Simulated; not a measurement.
# MoS2/WS2 (heterobilayer): band gap by G0W0 on PBEsol

Aim: the quasiparticle gap of MoS2/WS2 (heterobilayer), starting from PBEsol.

Program: an electronic-structure code. Level of theory: PBEsol, then G0W0 on it, plane waves, PAW. Results are calculated unless marked as measured.

This is a report of a sequence of runs, with most program output left out.

In doubt: masses and optical values from hybrid runs of this build are listed as unsure (in some of the runs), which bears on the screening that GW takes from such a start.

### Step 1. Starting point

The cell holds 6 atoms: 1 Mo, 4 S and 1 W. Its edges and angles: a = 3.116 Å, b = 3.116 Å, c = 41.200 Å, α = 90.0°, β = 90.0°, γ = 120.0°. Regions: layer 1 (MoS2), 3 atoms (1 Mo and 2 S); layer 2 (WS2), 3 atoms (1 W and 2 S). Vacuum lies along c.

The structure was relaxed with PBEsol-D3(BJ). The runs that relaxed it are not among those shown. Spin-orbit coupling is left out unless a step names it. The default PAW set here is soft_1. Its files were made with PBE; for other functionals the partial waves and projectors stay those of PBE. The Coulomb interaction is cut off across the vacuum.

### Step 2. The PBEsol band structure

Levels along a band path and on the mesh show where this functional puts the band edges.

This step: DFT, PBEsol, plane waves, PAW.

The input, input.yaml:

```yaml
crystal:
  lattice:
    - [3.1163843718, 0.0, 0.0]
    - [-1.5581921859, 2.6988680339, 0.0]
    - [0.0, 0.0, 41.2]
  atoms:
    - { symbol: Mo, position: [0.3333333333, 0.6666666667, 0.4284835154] }
    - { symbol: S, position: [0.6666666667, 0.3333333333, 0.4664004256] }
    - { symbol: S, position: [0.6666666667, 0.3333333333, 0.3905485319] }
    - { symbol: W, position: [0.6666666667, 0.3333333333, 0.5712424273] }
    - { symbol: S, position: [0.3333333333, 0.6666666667, 0.6094514681] }
    - { symbol: S, position: [0.3333333333, 0.6666666667, 0.5330469004] }
  periodic: [true, true, false]
kpoints:
  mp_grid: { grid: [9, 9, 1] }
  band_path:
    path:
      - [0, 0, 0]
      - [0.5, 0, 0]
      - [0.3333333333333, 0.3333333333333, 0]
      - [0, 0, 0]
    npoints: 10
hamiltonian:
  xc: pbesol
  pseudopotentials: { kind: paw, paw: { folder: "./paw" } }
scf:
  occupations: { method: fermi_dirac, width: 0.02 }
  n_extra_bands: 6
output:
  eigenvalues: true
  write_density: true
  write_potential: true
  elf: true
  volumetric_format: npy
```

Launch:

```sh
$ dft run input.yaml --threads 3 --pin off --max-ram 92160MiB --backend cuda --events-out ev --progress --plain --runs-dir out --devices 1 --max-vram 13GiB
```

The job ended after 17 s (1 × NVIDIA H100 80GB HBM3 (shared by 6 runs) with 3 threads of AMD EPYC 7R13 (Zen 3), shared host; peak memory 1 GiB; 7.8 s of CPU time).

Numbers from this step:

| Property | Result |
| --- | --- |
| filled bands | 26 |
| gap | 1.080 eV |
| valence top at | Γ |
| conduction bottom at | k = (0.167, 0.167, 0.000) |
| least direct gap | 1.703 eV |
| cell height | 41.20 Å |
| thickness between outer atoms | 9.019 Å |
| ionisation potential (top face) | 5.214 eV |
| electron affinity (top face) | 4.134 eV |

Over mesh and path the gap is 1.080 eV, from k = Γ to k = (0.167, 0.167, 0.000). The least direct gap found is 1.703 eV, at k = (0.333, 0.333, 0.000). On the 9×9×1 mesh alone the same run gives 1.170 eV, so that mesh misses an edge of PBEsol: 1.170 − 1.080 = +0.090 eV. The program's warnings for this run: pseudo functional mismatch; xc potential rough in thin density.

Electronic bands along the path, in eV, zero at the top of the highest nominally filled band:

```tsv
point	band 23	band 24	band 25	band 26	band 27	band 28	band 29	band 30
Γ	-2.00	-2.00	-1.00	0.00	2.25	2.25	2.47	2.47
halfway	-2.34	-1.90	-1.54	-1.43	1.45	1.79	1.98	2.19
M	-1.68	-1.52	-1.47	-1.36	1.81	2.29	2.65	3.03
halfway	-2.87	-2.51	-1.06	-0.88	1.68	2.27	2.51	2.68
K	-2.86	-2.85	-0.73	-0.49	1.22	1.57	2.03	2.95
halfway	-1.87	-1.71	-1.51	-1.41	1.08	1.65	1.95	2.17
Γ	-2.00	-2.00	-1.00	0.00	2.25	2.25	2.47	2.47
```

Valence density in the ca plane at fractional y = 0.333, with atoms of S and W within 0.2 Å of it. It is the smooth field of the valence electrons, not physical close to the nuclei.

Values in e/Å³, 5 rows by 16 columns, each cell a mean:
```
0.0 0.0 0.0 0.0 0.0 0.0 0.4 0.9 0.5 0.5 0.9 0.3 0.1 0.4 2.3 1.4
0.0 0.0 0.0 0.0 0.0 0.0 0.7 0.7 0.5 0.6 0.7 0.6 0.1 0.4 4.5 2.9
0.0 0.0 0.0 0.0 0.0 0.0 0.4 0.9 0.5 0.5 0.9 0.4 0.1 0.4 2.4 1.5
0.0 0.0 0.0 0.0 0.0 0.0 0.1 0.3 0.6 0.5 0.3 0.1 0.2 0.5 0.4 0.4
0.0 0.0 0.0 0.0 0.0 0.0 0.1 0.3 0.5 0.5 0.3 0.1 0.2 0.5 0.4 0.4
```
Columns run along c (16.0 Å, from fractional 0.22 to 0.60 of the cell), rows up along a (3.1 Å). Atoms in or near the plane, at fractional coordinates: S at (0.47, 0.67), S at (0.39, 0.67), W at (0.57, 0.67).

Electrostatic potential energy in the ca plane at fractional y = 0.333, with atoms of S and W within 0.2 Å of it. With pseudopotentials it is smooth inside the atoms' cores, unlike the true potential.

Ten even steps from '0' (-50 eV) to '9' (0 eV), each cell a mean:
```
99754578888644799999887422578999999999999999
98400058887200279999984000168999999999999999
98312048886011179999983000058999999999999999
98510168887200389999984000168999999999999999
99865677778755799999887433578899999999999999
99998886567888999998778877887789999999999999
99999875457899999987678888887789999999999999
99988887667888999998788777888889999999999999
```
Columns run along c (16.0 Å, from fractional 0.36 to 0.75 of the cell; values clipped at the 3rd and 97th percentile), rows up along a (3.1 Å). Atoms in or near the plane, at fractional coordinates: S at (0.47, 0.67), S at (0.39, 0.67), W at (0.57, 0.67).

### Step 3. G0W0 on the 9×9×1 mesh

G0W0 replaces the xc potential by a self-energy built once from the orbitals of the start. Levels are corrected in the window of bands that the input names, at points of the mesh.

This step: G0W0 on PBEsol, plane waves, PAW.

input.yaml, the sections that differ from step 2:

```yaml
kpoints:
  mp_grid: { grid: [9, 9, 1] }
scf:
  occupations: { method: fixed }
  convergence: { dr2_threshold: 1.0e-10 }
gw:
  n_empty_bands: 671
  ecut_chi: 90.0
  qp_bands: [v2, c2]
  qp_kpoints: band_edges
  screening: { model: contour_deformation }
# crystal, hamiltonian: as in step 2
# output: removed
```

Elapsed: 1.7 min, on 1 × NVIDIA H100 80GB HBM3 (shared by 6 runs) with 3 threads; peak memory 3.2 GiB.

This step gave:

```yaml
bands_summed: 697
plane_waves_in_the_screening_matrix: 717
q_points_in_the_mesh: 81
g0w0_gap_over_the_corrected_points: 1.818 eV
k_of_the_valence_top: 0, 0, 0
k_of_the_conduction_bottom: 0.1111, 0.2222, 0
starting_gap_on_the_mesh: 1.170 eV
z_at_the_valence_top: 0.7461
z_at_the_conduction_bottom: 0.7464
least_direct_g0w0_gap_over_the_corrected_points: 2.478 eV
```

Over 10 of 12 irreducible mesh points the G0W0 gap is 1.818 eV, from k = Γ to k = (0.111, 0.222, 0.000). The PBEsol gap of this run on the mesh is 1.170 eV. The two states that bound the G0W0 gap lie that far apart at the start, so the correction of the gap is 1.818 − 1.170 = +0.648 eV. The program's warnings for this run: eigensolver not converged; pseudo functional mismatch.

Labels follow the order of the start: v1 is the top filled band, c1 the lowest empty one; levels that stay degenerate share a row, the window can cut a multiplet, doubted levels are not marked in this list, bands outside the window were not corrected, and the list may be a part of the corrected levels. Levels before and after the correction, in eV, zero at the valence-band top of each column:

```tsv
	conduction bottom	valence top
Kohn-Sham	1.17	0.00
G0W0	1.82	0.00
```

```tsv
	level	occupation	energy (eV)
Kohn-Sham	Γ v2	2	-0.996
Kohn-Sham	Γ v1	2	0.000
Kohn-Sham	Γ c1-c2	0	2.250
Kohn-Sham	(0.111 0.222 0) v2	2	-1.541
Kohn-Sham	(0.111 0.222 0) v1	2	-1.451
Kohn-Sham	(0.111 0.222 0) c1	0	1.170
Kohn-Sham	(0.111 0.222 0) c2	0	1.719
G0W0	Γ v2	2	-1.026
G0W0	Γ v1	2	0.000
G0W0	Γ c1-c2	0	2.963
G0W0	(0.111 0.222 0) v2	2	-1.477
G0W0	(0.111 0.222 0) v1	2	-1.505
G0W0	(0.111 0.222 0) c1	0	1.818
G0W0	(0.111 0.222 0) c2	0	2.394
```

The parts of the quasiparticle energy for the two states that bound the G0W0 gap, in eV on the run's own scale (QP = start + Σx + Σc − Vxc, with Σc at the quasiparticle energy):

```tsv
edge	k	band	start	Σx	Σc	Vxc	Z	QP
valence top	Γ	26	−5.240	−19.261	0.640	−18.536	0.746	−5.325
conduction bottom	(0.111, 0.222, 0.000)	27	−4.070	−13.555	−3.707	−17.824	0.746	−3.508
```

### Step 4. Spin-orbit coupling

This run has two-component orbitals with spin-orbit coupling.

This step: DFT, PBEsol with spin-orbit coupling, plane waves, PAW.

Edit input.yaml of step 3 so:

```diff
@@ -15,13 +15,23 @@
   mp_grid: { grid: [9, 9, 1] }
+  band_path:
+    path:
+      - [0.0, 0.0, 0.0]
+      - [0.5, 0.0, 0.0]
+      - [0.3333333333, 0.3333333333, 0.0]
+      - [0.1666666667, 0.1666666667, 0.0]
+    npoints: 1
 hamiltonian:
   xc: pbesol
-  pseudopotentials: { kind: paw, paw: { folder: "./paw" } }
+  pseudopotentials: { kind: paw_fr, paw: { folder: "./paw" } }
 scf:
-  occupations: { method: fixed }
-  convergence: { dr2_threshold: 1.0e-10 }
-gw:
-  n_empty_bands: 671
-  ecut_chi: 90.0
-  qp_bands: [v2, c2]
-  qp_kpoints: band_edges
-  screening: { model: contour_deformation }
+  occupations: { method: fermi_dirac, width: 0.02 }
+  n_extra_bands: 12
+magnetization:
+  noncollinear: true
+  spin_orbit: true
+output:
+  eigenvalues: true
+  write_density: true
+  write_potential: true
+  elf: true
+  volumetric_format: npy
```

Elapsed: 20 s, on 1 × NVIDIA H100 80GB HBM3 (shared by 6 runs) with 3 threads; peak memory 1.2 GiB.

This step gave:

- gap: 1.039 eV
- valence top at: Γ
- conduction bottom at: k = (0.167, 0.167, 0.000)
- least direct gap: 1.510 eV
- cell height: 41.20 Å
- thickness between outer atoms: 9.019 Å
- ionisation potential (top face): 5.201 eV
- electron affinity (top face): 4.162 eV

Over mesh and listed points the gap is 1.039 eV, from k = Γ to k = (0.167, 0.167, 0.000). The least direct gap found is 1.510 eV, at k = (0.333, 0.333, 0.000). On the 9×9×1 mesh alone the same run gives 1.133 eV, so that mesh misses an edge of PBEsol+SOC: 1.133 − 1.039 = +0.094 eV. PBEsol+SOC against PBEsol: 1.039 − 1.080 = −0.041 eV, with the same mesh, set of files (read in its fully relativistic form for the spin-orbit run) and cutoff, and both edges at the same k points. The spin-orbit run sees mesh and listed points alone, so its gap is an upper bound: the coupling can move an edge off these points, the more so as this crystal has no centre of inversion, and the change over the zone, its sign included where it is small, is not known. The program's warnings for this run: pseudo functional mismatch; xc potential rough in thin density.

### Step 5. Side by side

Each gap is the least one over the points named; times are wall times on shared hosts, not benchmarks. A G0W0 time includes the run's own self-consistent start. Runs with listed points see these and the mesh alone, so an edge that moves elsewhere is missed. Rows marked * are further runs, not shown as steps, whose inputs differ from the G0W0 step on the same start in the columns given; solver thresholds can differ too.

```tsv
level	mesh	files, cutoff	bands summed, screening	points	gap (eV)	valence top	conduction bottom	least direct gap (eV)	time
PBEsol	9×9×1	soft_1 PAW, 420 eV	-	mesh and path	1.080	Γ	(0.167, 0.167, 0.000)	1.703	17 s
PBEsol+SOC	9×9×1	soft_1 PAW, 420 eV	-	mesh and listed points	1.039	Γ	(0.167, 0.167, 0.000)	1.510	20 s
G0W0@PBEsol*	9×9×1	soft_1 PAW, 420 eV	304, 50 eV	10 of 12 irreducible mesh points	1.758	Γ	(0.111, 0.222, 0.000)	2.496	42 s
G0W0@PBEsol	9×9×1	soft_1 PAW, 420 eV	697, 90 eV	10 of 12 irreducible mesh points	1.818	Γ	(0.111, 0.222, 0.000)	2.478	1.7 min
```

### Step 6. Results

- PBEsol gap over mesh and path: 1.080 eV, from k = Γ to k = (0.167, 0.167, 0.000)
- G0W0@PBEsol gap over 10 of 12 irreducible mesh points: 1.818 eV, from k = Γ to k = (0.111, 0.222, 0.000)
- PBEsol+SOC gap over mesh and listed points: 1.039 eV
- GW settings: 9×9×1 mesh, 671 empty bands, screening to 90 eV
- known limits: finite bands, screening cutoff and k mesh; no spin-orbit coupling in G0W0

In words: Over 10 of 12 irreducible mesh points the G0W0 gap is 1.818 eV, from k = Γ to k = (0.111, 0.222, 0.000). The PBEsol gap of this run on the mesh is 1.170 eV. The two states that bound the G0W0 gap lie that far apart at the start, so the correction of the gap is 1.818 − 1.170 = +0.648 eV. The valence state moves by −5.325 − (−5.240) = −0.085 eV and the conduction state by −3.508 − (−4.070) = +0.562 eV, on the run's own scale; with 304 bands the edge states move by +0.243 and +0.831 eV, so the split between the edges depends on the bands and cutoff. Over mesh and path, PBEsol puts the conduction bottom at k = (0.167, 0.167, 0.000), where no G0W0 correction was computed. The G0W0 gap over the whole zone is therefore not known from this run; at its settings it can only be equal to or under the 1.818 eV found, and no correction is carried over from another point. For the start itself the gap is 1.080 eV over mesh and path and 1.170 eV on the mesh of the G0W0 run. From 304 bands and 50 eV to 697 bands and 90 eV the gap moves by 1.818 − 1.758 = +0.060 eV; bands and screening cutoff rise together, so their parts are not told apart. Two runs can't test a law of convergence, so the limit is not known. G0W0 on other starts in this series, not shown as steps and not all at these settings: 2.015 eV on HSE06 (9×9×1, soft_1 PAW, 338 bands, 54 eV). PBEsol+SOC against PBEsol: 1.039 − 1.080 = −0.041 eV, with the same mesh, set of files (read in its fully relativistic form for the spin-orbit run) and cutoff, and both edges at the same k points. The spin-orbit run sees mesh and listed points alone, so its gap is an upper bound: the coupling can move an edge off these points, the more so as this crystal has no centre of inversion, and the change over the zone, its sign included where it is small, is not known. What spin-orbit coupling does to the G0W0 levels was not computed, so no sum with the G0W0 gap is formed. For the G0W0 step: the program's warnings for this run: eigensolver not converged; pseudo functional mismatch. For the further run with 304 bands on the 9×9×1 mesh, the program warns: pseudo functional mismatch. The G0W0 runs are scalar-relativistic. No pair of G0W0 runs that differ in the mesh alone is shown (9×9×1 is a supercell whose nearest images lie 28 Å apart), so the error from the mesh is not known here. G0W0 is shown with one set of atomic data (soft_1 PAW), so the error from the files is not known here.

[Paths, hosts, dates, memory and timing lines, banners, echoed tables and standing remarks are left out of the program output.]

[Logs are printed without paths, hosts, clocks, repeated set-up lines and the standing remarks that a program may print on its own settings, such as how far it seeks lower states.]

[Runs of the session that timed out or met a known fault of the program may be left out.]

[Cells called generated may have been cut or substituted from an entry of the Crystallography Open Database or the Materials Project.]

[Hosts, paths, dates, database ids (printed as entryN), source tags and the programs' standing remarks are cut or masked in the printed files.]
